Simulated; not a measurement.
**Photoemission of amorphous Ga2O3**

Aim: make a small model of amorphous Ga2O3 and see how disorder spreads its core levels and valence spectrum.

Program: an electronic-structure code. Level of theory: DFT, PBE, plane-wave PAW, scalar-relativistic; PAW set soft_1. Results are calculated unless marked as measured.

## Step 1: Starting point

The cell holds 35 atoms: 14 Ga and 21 O. Cell: a = 7.436 Å, b = 7.436 Å, c = 7.436 Å, α = 90.0°, β = 90.0°, γ = 90.0°. How the cell was made: glass; density 5.3 g/cm³; hottest run set to 3000 K; random start, relaxed, three short dynamics runs, relaxed.

## Step 2: Relaxation

Random starting positions are first pushed apart, with loose settings.

The input, input.yaml:

```yaml
crystal:
  lattice:
    - [7.4356147782, 0.0, 0.0]
    - [0.0, 7.4356147782, 0.0]
    - [0.0, 0.0, 7.4356147782]
  atoms:
    - { symbol: Ga, position: [0.5381643515, 0.3432708698, 0.3690672398] }
    - { symbol: Ga, position: [0.3744967656, 0.9874449902, 0.6327562726] }
    - { symbol: Ga, position: [0.0088958055, 0.9787675622, 0.8270030258] }
    - { symbol: Ga, position: [0.7852109593, 0.048083487, 0.2074392662] }
    - { symbol: Ga, position: [0.8498656311, 0.4324948117, 0.6274679337] }
    - { symbol: Ga, position: [0.7594665768, 0.5398572043, 0.1068800786] }
    - { symbol: Ga, position: [0.3618555214, 0.3120410174, 0.8812891944] }
    - { symbol: Ga, position: [0.9092304262, 0.7674444127, 0.5336816651] }
    - { symbol: Ga, position: [0.2629831049, 0.9573361407, 0.2082181025] }
    - { symbol: Ga, position: [0.1180704, 0.5764275422, 0.1735773013] }
    - { symbol: Ga, position: [0.0739616369, 0.6133901841, 0.8291936658] }
    - { symbol: Ga, position: [0.416883757, 0.6568363265, 0.5223884033] }
    - { symbol: Ga, position: [0.5456419842, 0.8195796623, 0.943411085] }
    - { symbol: Ga, position: [0.2195369149, 0.2792760325, 0.5213040527] }
    - { symbol: O, position: [0.5497394013, 0.2194148824, 0.6544743542] }
    - { symbol: O, position: [0.8716118911, 0.1322361577, 0.4645594233] }
    - { symbol: O, position: [0.9931496375, 0.9144661116, 0.2676680964] }
    - { symbol: O, position: [0.1955517215, 0.2130399621, 0.0068263844] }
    - { symbol: O, position: [0.8138174697, 0.8822092051, 0.02441817] }
    - { symbol: O, position: [0.9036978081, 0.2912330068, 0.3514118166] }
    - { symbol: O, position: [0.6870289987, 0.0790013204, 0.7920075439] }
    - { symbol: O, position: [0.4943669447, 0.6090025712, 0.3246080245] }
    - { symbol: O, position: [0.9603682565, 0.5119039787, 0.4523397903] }
    - { symbol: O, position: [0.5083907983, 0.1006028801, 0.9480273318] }
    - { symbol: O, position: [0.56926563, 0.0891972858, 0.1631076419] }
    - { symbol: O, position: [0.6925297391, 0.1228844905, 0.5371980883] }
    - { symbol: O, position: [0.7325764859, 0.6210272173, 0.3830177322] }
    - { symbol: O, position: [0.3538136783, 0.4888608969, 0.2777811764] }
    - { symbol: O, position: [0.2111461249, 0.6186704034, 0.5886140004] }
    - { symbol: O, position: [0.1751652887, 0.6428957366, 0.3911970139] }
    - { symbol: O, position: [0.6874295554, 0.4529252011, 0.7758461641] }
    - { symbol: O, position: [0.3565653264, 0.6101496054, 0.0128713157] }
    - { symbol: O, position: [0.804464362, 0.808528638, 0.2045988788] }
    - { symbol: O, position: [0.829633619, 0.376789991, 0.89782272] }
    - { symbol: O, position: [0.4032342631, 0.8535696098, 0.3892438127] }
kpoints:
  mp_grid: { grid: [1, 1, 1] }
scf:
  occupations: { method: fermi_dirac, width: 0.1 }
  n_extra_bands: 23
hamiltonian:
  xc: pbe
  pseudopotentials: { kind: paw, paw: { folder: soft_1 } }
output:
  forces: true
basis:
  ecutwfc: 320
relax:
  f_tol: 0.2
  max_steps: 25
```

On the command line:

```bash
$ dft run input.yaml --threads 8 --pin off --max-ram 23552MiB --backend cpu --events-out ev --progress --plain --runs-dir out
```

Numbers of over 12 decimals in the logs are rounded to 6 here.

What it wrote:

```text
Warning: basis.ecutwfc = 320 eV is below the records' recommended 420 eV, and the density's cutoff is lower with it unless basis.ecutrho_ratio is high enough to keep the records' density cutoff: compare with a run at a higher cutoff
scf.n_extra_bands = 23 over 154 filled bands (N_el = 308.0): the run solves 177 bands
Engine: dft, aarch64-unknown-linux-gnu
Pseudopotentials: kind: paw
Pseudopotential: Ga, paw, valence charge 13, recommended cutoff 420 eV (normal), soft_1/Ga.paw
Pseudopotential: O, paw, valence charge 6, recommended cutoff 420 eV (normal), soft_1/O.paw
Functional definition: PBE
  parameter kappa = 0.804
  parameter beta = 0.066725
  exchange = pbe_x(kappa = kappa, mu = beta*pi^2/3)
  correlation = pbe_c(beta = beta)
Crystal: 35 atoms, lattice volume = 411.103 Å³
Basis set: ecut = 320 eV, 5377 PW (Γ), exchange–correlation on 90×90×90 points (8 copies of the dense FFT grid, shifted against one another)
Bands: 177, of which v1, the nominal top of the filled ones, is band 154 counted from 1 (153 counted from 0)
Symmetry: 1 space group operations
Space group: P1 (ITA 1), of the structure as read, at distance tolerance 7.4e-5 Å
k-points: 1
Non-local potential: Ga, projectors of the file, l = 0: 2, l = 1: 2, l = 2: 3, l = 3: 1
Non-local potential: O, projectors of the file, l = 0: 2, l = 1: 2, l = 2: 1
PAW form: soft (Blöchl's): semilocal exchange-correlation on the pseudo side does not see the compensation charge
PAW one-centre angular grid: Ga, 590 points (default); XC on 64 Gauss nodes
PAW one-centre angular grid: O, 110 points (default); XC on 64 Gauss nodes
Initial density: superposition of atomic densities (chi_scale 0.1, normalization cell, long waves 32 % of neutral atoms (reshape's long-wave potential 1.32 eV rms, cloud 1.88 Å wide))
Initial wavefunctions: pseudopotential atomic-orbital guess
Functional: x = pbe(κ = 0.804, μ = 0.219515), c = pbe(β = 0.066725)
SCF iter   1: F=—  HF=-64851.320611 eV  |F-HF|=—  |Δ(HF+E_count)|=         —  Δρ=1.92e-1  dr2=3.71e2  ethr=3.10e-3  ⟨swp⟩=6.0  Hψ=613  notcnv=0
preconditioner: auto → Kerker (q_TF=auto, 2.600 Å⁻¹)  [metal: Δε(μ)=0.199 eV  Ē_g=15.442 eV  σ=0.100 eV  W_gap=0.45  n_scr=122 (ndim 8)  ℏωp=32.1 eV  f_vac=0.006  D(μ)=11.01/eV (n_scr^D=80)]
SCF iter   2: F=—  HF=-64819.840559 eV  |F-HF|=—  |Δ(HF+E_count)|=    3.15e1  Δρ=8.62e-2  dr2=9.40e1  ethr=3.10e-3  ⟨swp⟩=3.0  Hψ=396  notcnv=0  defer=1
SCF iter   3: F=—  HF=-64807.659310 eV  |F-HF|=—  |Δ(HF+E_count)|=    1.22e1  Δρ=3.74e-2  dr2=1.30e1  ethr=3.10e-3  ⟨swp⟩=4.0  Hψ=571  notcnv=0  defer=3
SCF iter   4: F=—  HF=-64805.454017 eV  |F-HF|=—  |Δ(HF+E_count)|=    2.21e0  Δρ=2.13e-2  dr2=3.23e0  ethr=3.10e-3  ⟨swp⟩=4.0  Hψ=344  notcnv=0  defer=3
[...]
relax step   5: F+E_penalty+E_count = -64834.57588200 eV  Δ(F+E_penalty+E_count) = -4.211e0 eV  max|allowed force component| = 2.254e0 eV/Å  Δτ_max = 0.1948 Å  (8 SCF iters, dr2 threshold 1.00e-4 eV, accepted)
relax step  10: F+E_penalty+E_count = -64852.29776316 eV  Δ(F+E_penalty+E_count) = -2.845e0 eV  max|allowed force component| = 1.550e0 eV/Å  Δτ_max = 0.1930 Å  (10 SCF iters, dr2 threshold 1.00e-4 eV, accepted)
relax step  15: F+E_penalty+E_count = -64861.21259916 eV  Δ(F+E_penalty+E_count) = -1.346e0 eV  max|allowed force component| = 1.380e0 eV/Å  Δτ_max = 0.1951 Å  (9 SCF iters, dr2 threshold 1.00e-4 eV, accepted)
relax step  20: F+E_penalty+E_count = -64867.33834667 eV  Δ(F+E_penalty+E_count) = -1.067e0 eV  max|allowed force component| = 8.056e-1 eV/Å  Δτ_max = 0.1951 Å  (8 SCF iters, dr2 threshold 1.00e-4 eV, accepted)
relax step  25: F+E_penalty+E_count = -64869.89936826 eV  Δ(F+E_penalty+E_count) = -3.327e-1 eV  max|allowed force component| = 4.779e-1 eV/Å  Δτ_max = 0.2000 Å  (11 SCF iters, accepted)
Step failed. What follows is not a result of the run: it is the report of the last solve that finished, which converged after 11 SCF iterations.
Free energy (F): -64869.899368 eV
Harris-Foulkes:  -64869.899368 eV  (|F-HF|=7.19e-9)
Internal energy: -64869.899164 eV  (E = F + TS)
E sigma→0 (E₀):  -64869.899266 eV
Entropy (-TS):   -0.000205 eV (-0.006 meV/atom)
Fermi energy:    8.463615 eV
--- Per-component energies (eV) ---
  E_band       = -810.084411
  E_kinetic    = 5132.614960
  E_local      = -27916.283316  (includes V_loc(G=0)·N_el)
  E_nonlocal   = -161.667702
  E_hartree    = 15801.689209
  E_xc         = -2378.081357
  E_vxc        = -2690.042136  (∫ρ·V_xc dr)
  E_paw        = -31389.855273  (= ΣΔE_a)
  E_vpaw       = -6778.145285  (= ΣTr[D̂ρ^β])
  E_aug_tail   = 0.062464  (compensation charges beyond the density's cutoff)
  E_ewald      = -23958.378150
  E_smearing   = -0.000205  (= −TS)
  E_closure    = 0.000000  (closes the sum)
  Σ components = -64869.899368   (vs F -64869.899368, Δ=0.00e0)
--- Forces (eV/Å), atoms counted from 1 ---
  atom   1  Ga     0.02745588     0.04828679     0.47785643
  atom   2  Ga    -0.22182419    -0.18180831    -0.04611471
  atom   3  Ga     0.01851003     0.03124839    -0.25718688
  atom   4  Ga    -0.29242747     0.26080162     0.24532895
  atom   5  Ga    -0.21179852     0.22269202     0.08866553
  atom   6  Ga    -0.11059244    -0.15716735     0.00902940
  atom   7  Ga    -0.10993465     0.10174388    -0.01628425
  atom   8  Ga    -0.16702169    -0.13284119    -0.02681755
[...]
atom  32  O      0.01763568    -0.09189418    -0.05049854
  atom  33  O      0.00863619     0.06947967     0.06245642
  atom  34  O      0.18022193     0.07694787    -0.19438924
  atom  35  O     -0.02529055    -0.06671702    -0.02138970
  max |Σ_I F_I| component: 1.48e-4 eV/Å
--- Band table (eV) ---
  k-point 0: bands = [... 150 lower, 6.9380, 6.9906, 7.1681, 7.4576, 9.4625, 10.3996, 10.5171, 10.8527, ... 19 higher]
End of that report.
Error: geometry relaxation did not converge after 25 steps: max|allowed force component| = 4.78e-1 eV/Å (threshold 2.0e-1). Raise `relax.max_steps` over both its present limit and 25, loosen `relax.f_tol`, or start from a geometry closer to equilibrium. Where this run's directory can be resumed (`checkpoint.write`), a resume goes on for up to `relax.max_steps` more
```

Run time: 37 s. Hardware: 8 threads of Arm Neoverse V2, shared host; peak memory 0.47 GiB.

No converged result was reached; the numbers in the log don't describe the system.

The program's message: “Error: geometry relaxation did not converge after 25 steps: max|allowed force component| = 4.78e-1 eV/Å (threshold 2.0e-1). Raise `relax.max_steps` over both its present limit and 25, loosen `relax.f_ …”

(Continued in part 2 of 7.)

[Logs are printed without paths, hosts, clocks, repeated set-up lines and the standing remarks that a program may print on its own settings, such as how far it seeks lower states.]

[Hosts, paths, dates, database ids (printed as entryN), source tags and the programs' standing remarks are cut or masked in the printed files.]

[Maps of the electrostatic potential energy from the program leave out the sawtooth potential of an applied field or a dipole correction, so their vacuum need not be flat; work functions include it.]
